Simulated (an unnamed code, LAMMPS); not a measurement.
# Structural relaxation of amorphous ZrO2 at 5.20 g/cm^3 (84 atoms), part 2 of 4

Wanted: the relaxed structure of amorphous ZrO2 at 5.20 g/cm^3 (84 atoms) and its electronic structure.

unnamed code; Kohn-Sham DFT, PBE, PAW (set soft_2), plane waves.

The cell: 28 Zr and 56 O. The quench rate of 50 K/ps is orders of magnitude faster than experiment. The starting topology of bonds comes from the classical model. Only the Γ point is sampled in the main run, in a cell whose shortest periodic width is 10 Å.

So far. Step 3 (Single point at the start): Neighbours are counted within 2.82 Å (O-Zr).

## 4. Relaxation

With the cell held, the atoms are moved downhill towards a nearby minimum.

Contents of input.yaml:

```yaml
crystal:
  lattice:
    - [10.3283, 0.0, 0.0]
    - [0.0, 10.3283, 0.0]
    - [0.0, 0.0, 10.3283]
  atoms:
    [... the 84 atom lines of step 3 ...]
kpoints:
  mp_grid: { grid: [1, 1, 1] }
hamiltonian:
  xc: pbe
scf:
  occupations: { method: fermi_dirac, width: 0.025 }
output:
  forces: true
relax:
  f_tol: 0.04
  max_steps: 250
```

Started as:

```sh
dft run input.yaml --threads 4 --pin off --max-ram 8192MiB --backend cpu --events-out ev --progress --plain --runs-dir out
```

Numbers of over 12 decimals in the logs are rounded to 6 here.

Log:

```text
[...]
Crystal: 84 atoms, lattice volume = 1101.759 Å³
Basis set: ecut = 420 eV, 21559 PW (Γ), exchange–correlation on 144×144×144 points (8 copies of the dense FFT grid, shifted against one another)
Bands: 420, of which v1, the nominal top of the filled ones, is band 336 counted from 1 (335 counted from 0)
Symmetry: 1 space group operations
[...]
k-points: 1
[...]
SCF iter   1: F=—  HF=-149057.263095 eV  |F-HF|=—  |Δ(HF+E_count)|=         —  Δρ=4.03e-3  dr2=1.20e-1  ethr=1.77e-3  ⟨swp⟩=5.0  Hψ=1536  notcnv=0  defer=45
[...]
SCF iter   6: F=-149057.258766 eV  HF=-149057.258758 eV  |F-HF|=8.36e-6  |Δ(HF+E_count)|=   5.60e-7  Δρ=4.48e-5  dr2=2.09e-5  ethr=5.95e-9  ⟨swp⟩=2.0  Hψ=1403  notcnv=0
SCF 1 converged in 6 iterations: F = -149057.258766 eV  dr2 = 2.09e-5
[...]
relax step   1: F+E_penalty+E_count = -149057.25876609 eV  Δ(F+E_penalty+E_count) = +0.000e0 eV  max|allowed force component| = 1.982e0 eV/Å  Δτ_max = 0.0000 Å  (6 SCF iters, dr2 threshold 4.00e-5 eV, accepted)
[...]
relax step   2: F+E_penalty+E_count = -149058.18523028 eV  Δ(F+E_penalty+E_count) = -9.265e-1 eV  max|allowed force component| = 7.636e-1 eV/Å  Δτ_max = 0.1417 Å  (7 SCF iters, dr2 threshold 1.00e-4 eV, accepted)
[...]
relax step   3: F+E_penalty+E_count = -149058.65400772 eV  Δ(F+E_penalty+E_count) = -4.688e-1 eV  max|allowed force component| = 4.148e-1 eV/Å  Δτ_max = 0.0735 Å  (6 SCF iters, dr2 threshold 3.64e-5 eV, accepted)
relax step   4: F+E_penalty+E_count = -149059.03911697 eV  Δ(F+E_penalty+E_count) = -3.851e-1 eV  max|allowed force component| = 2.075e-1 eV/Å  Δτ_max = 0.2000 Å  (7 SCF iters, dr2 threshold 2.55e-5 eV, accepted)
relax step   5: F+E_penalty+E_count = -149059.10570479 eV  Δ(F+E_penalty+E_count) = -6.659e-2 eV  max|allowed force component| = 1.857e-1 eV/Å  Δτ_max = 0.2000 Å  (7 SCF iters, dr2 threshold 1.08e-5 eV, accepted)
relax step   6: F+E_penalty+E_count = -149059.13846331 eV  Δ(F+E_penalty+E_count) = -3.276e-2 eV  max|allowed force component| = 1.718e-1 eV/Å  Δτ_max = 0.1197 Å  (7 SCF iters, dr2 threshold 8.63e-6 eV, accepted)
relax step   7: F+E_penalty+E_count = -149059.13600258 eV  Δ(F+E_penalty+E_count) = +2.461e-3 eV  max|allowed force component| = 1.330e-1 eV/Å  Δτ_max = 0.2000 Å  (7 SCF iters, dr2 threshold 2.37e-5 eV, rejected (line search))
relax step   8: F+E_penalty+E_count = -149059.14934590 eV  Δ(F+E_penalty+E_count) = -1.088e-2 eV  max|allowed force component| = 9.457e-2 eV/Å  Δτ_max = 0.1000 Å  (9 SCF iters, accepted)
relax step   9: F+E_penalty+E_count = -149059.15413024 eV  Δ(F+E_penalty+E_count) = -4.784e-3 eV  max|allowed force component| = 2.843e-2 eV/Å  Δτ_max = 0.0278 Å  (7 SCF iters, dr2 threshold 2.71e-6 eV, accepted)
[...]
relax step  10: F+E_penalty+E_count = -149059.15413032 eV  Δ(F+E_penalty+E_count) = -7.488e-8 eV  max|allowed force component| = 2.843e-2 eV/Å  Δτ_max = 0.0000 Å  (3 SCF iters, accepted)
SCF converged after 3 iterations
Free energy (F): -149059.154130 eV
[...]
Internal energy: -149059.154130 eV  (E = F + TS)
E sigma→0 (E₀):  -149059.154130 eV
Fermi energy:    10.601015 eV
[...]
--- Forces (eV/Å), atoms counted from 1 ---
  atom   1  Zr     0.01300924     0.00878610    -0.01721067
  atom   2  Zr    -0.00002008     0.00000220    -0.00332399
  atom   3  Zr    -0.01088835     0.00303214     0.01057614
  atom   4  Zr    -0.02333860     0.00197341     0.00137208
  atom   5  Zr     0.00447617     0.00425843    -0.00173424
  atom   6  Zr     0.00690085    -0.01181360     0.00375346
  atom   7  Zr     0.00400400    -0.00610638    -0.01298309
  atom   8  Zr     0.00159526    -0.00861299    -0.00852756
  atom   9  Zr     0.00585261    -0.00705553     0.00372569
  atom  10  Zr    -0.00190774    -0.01407186     0.00294344
  atom  11  Zr    -0.00415628     0.00036214     0.00599542
  atom  12  Zr    -0.00181417     0.01195340     0.00786599
  atom  13  Zr    -0.00473050    -0.00083389    -0.01152329
  atom  14  Zr    -0.00476974     0.01019609     0.00543726
[...]
atom  83  O      0.01449794    -0.00195174     0.00999742
  atom  84  O      0.00594573    -0.00287383     0.00720847
  max |Σ_I F_I| component: 1.58e-4 eV/Å
--- Relaxed structure (10 steps of the walk, 9 accepted, 0 SCFs on fresh bases) ---
  F+E_penalty+E_count = -149059.15413032 eV   max|allowed force component| = 2.843e-2 eV/Å
  atoms:
    - { symbol: Zr, position: [0.889444, 0.382285, 0.531184] }
    - { symbol: Zr, position: [0.767714, 0.871719, 0.835686] }
    - { symbol: Zr, position: [0.681226, 0.490147, 0.788839] }
    - { symbol: Zr, position: [0.425448, 0.546661, 0.256839] }
[...]
- { symbol: O, position: [0.571669, 0.166722, 0.564639] }
```

It took 57 s on 4 threads of Intel Xeon Platinum 8488C (Sapphire Rapids), shared host; peak memory 1.6 GiB.

Step by step:

```
step  energy less that of the first step (eV)  largest force component (eV/Å)
   1                                   0.0000                          1.9819
   2                                  -0.9265                          0.7636
   3                                  -1.3952                          0.4148
   4                                  -1.7804                          0.2075
   5                                  -1.8469                          0.1857
   6                                  -1.8797                          0.1718
   7                                  -1.8772                          0.1330
   8                                  -1.8906                          0.0946
   9                                  -1.8954                          0.0284
  10                                  -1.8954                          0.0284
```

Relaxation step 7 was tried and not accepted.

The atoms that moved most (Å):

```
atom      dx      dy      dz  length
 O32  -0.251   0.042   0.320   0.409
 O29   0.031  -0.400  -0.041   0.404
Zr28  -0.026   0.316  -0.176   0.363
 O72  -0.296   0.140  -0.123   0.349
 O84  -0.246  -0.219   0.000   0.329
 O52  -0.079   0.293   0.011   0.304
 Zr2   0.252   0.050  -0.129   0.287
 O62  -0.097   0.031  -0.255   0.274
```

The relaxation changed the energy by -22.6 meV/atom, and atoms moved by 0.17 Å r.m.s., 0.41 Å at most.

## 5. Structure statistics after relaxation

Bonds before and after, by the cutoffs listed below:

```
pair  bonds before  bonds after  mean before (Å)  mean after (Å)  spread before (Å)  spread after (Å)
O-Zr           177          179            2.167           2.175              0.130             0.148
```

Density 5.20 g/cm³, 13.12 Å³ an atom.

g(r), total and by pair (bins of 0.2 Å):

```
r (Å)  total   O-O  O-Zr  Zr-Zr
 1.90   0.13  0.00  0.29   0.00
 2.10   3.45  0.00  7.77   0.00
 2.30   0.89  0.00  2.02   0.00
 2.50   0.47  0.69  0.37   0.00
 2.70   1.27  2.61  0.24   0.00
 2.90   1.18  2.58  0.07   0.00
 3.10   0.82  1.55  0.18   0.45
 3.30   0.89  1.19  0.28   2.16
 3.50   0.93  0.87  0.52   2.77
 3.70   0.91  0.51  1.05   1.98
 3.90   1.02  0.66  1.05   2.35
 4.10   1.04  0.98  1.05   1.21
 4.30   1.10  0.89  1.41   0.67
 4.50   0.91  0.59  1.33   0.49
 4.70   1.04  0.67  1.57   0.41
 4.90   0.94  0.78  1.17   0.69
 5.10   1.13  1.29  1.05   0.77
```

Bonds by pair of elements; cutoffs follow the first minimum of g(r), held within bounds set by covalent radii, and pairs that aren't listed don't count as bonded:

```
pair A-B  cutoff (Å)  bonds  mean length (Å)  spread (Å)  shortest (Å)  B about A  A about B
    O-Zr        2.88    179             2.17       0.148          1.91       3.20       6.39
```

How many atoms have how many bonded neighbours:

```
element  mean  2   3   4   6  7  8
      O  3.20  2  41  13   0  0  0
     Zr  6.39  0   0   0  18  9  1
```

Bond angles (no mean is given where the spread exceeds 20°):

```
  angle  count  mean (°)  spread (°)
 O-Zr-O    487         -           -
Zr-O-Zr    203       114          17
```

Bond length by coordination (bonds to H left out):

```
element  coordination  atoms  mean bond length (Å)
      O             2      2                  1.98
      O             3     41                  2.14
      O             4     13                  2.27
     Zr             6     18                  2.15
     Zr             7      9                  2.21
     Zr             8      1                  2.26
```

For some of the pairs, g(r) has its first main peak near 2.8 Å (O-O) and 2.1 Å (O-Zr). By these cutoffs 73 % of O atoms have 3 and 64 % of Zr atoms have 6 bonded neighbours. Bonds at O atoms with 3 neighbours average 2.14 Å, against 2.27 Å at those with 4.

[end of part 2 of 4]

[Logs are printed without paths, hosts, clocks, repeated set-up lines and the standing remarks that a program may print on its own settings, such as how far it seeks lower states.]

[Hosts, paths, dates, database ids (printed as entryN), source tags and the programs' standing remarks are cut or masked in the printed files.]
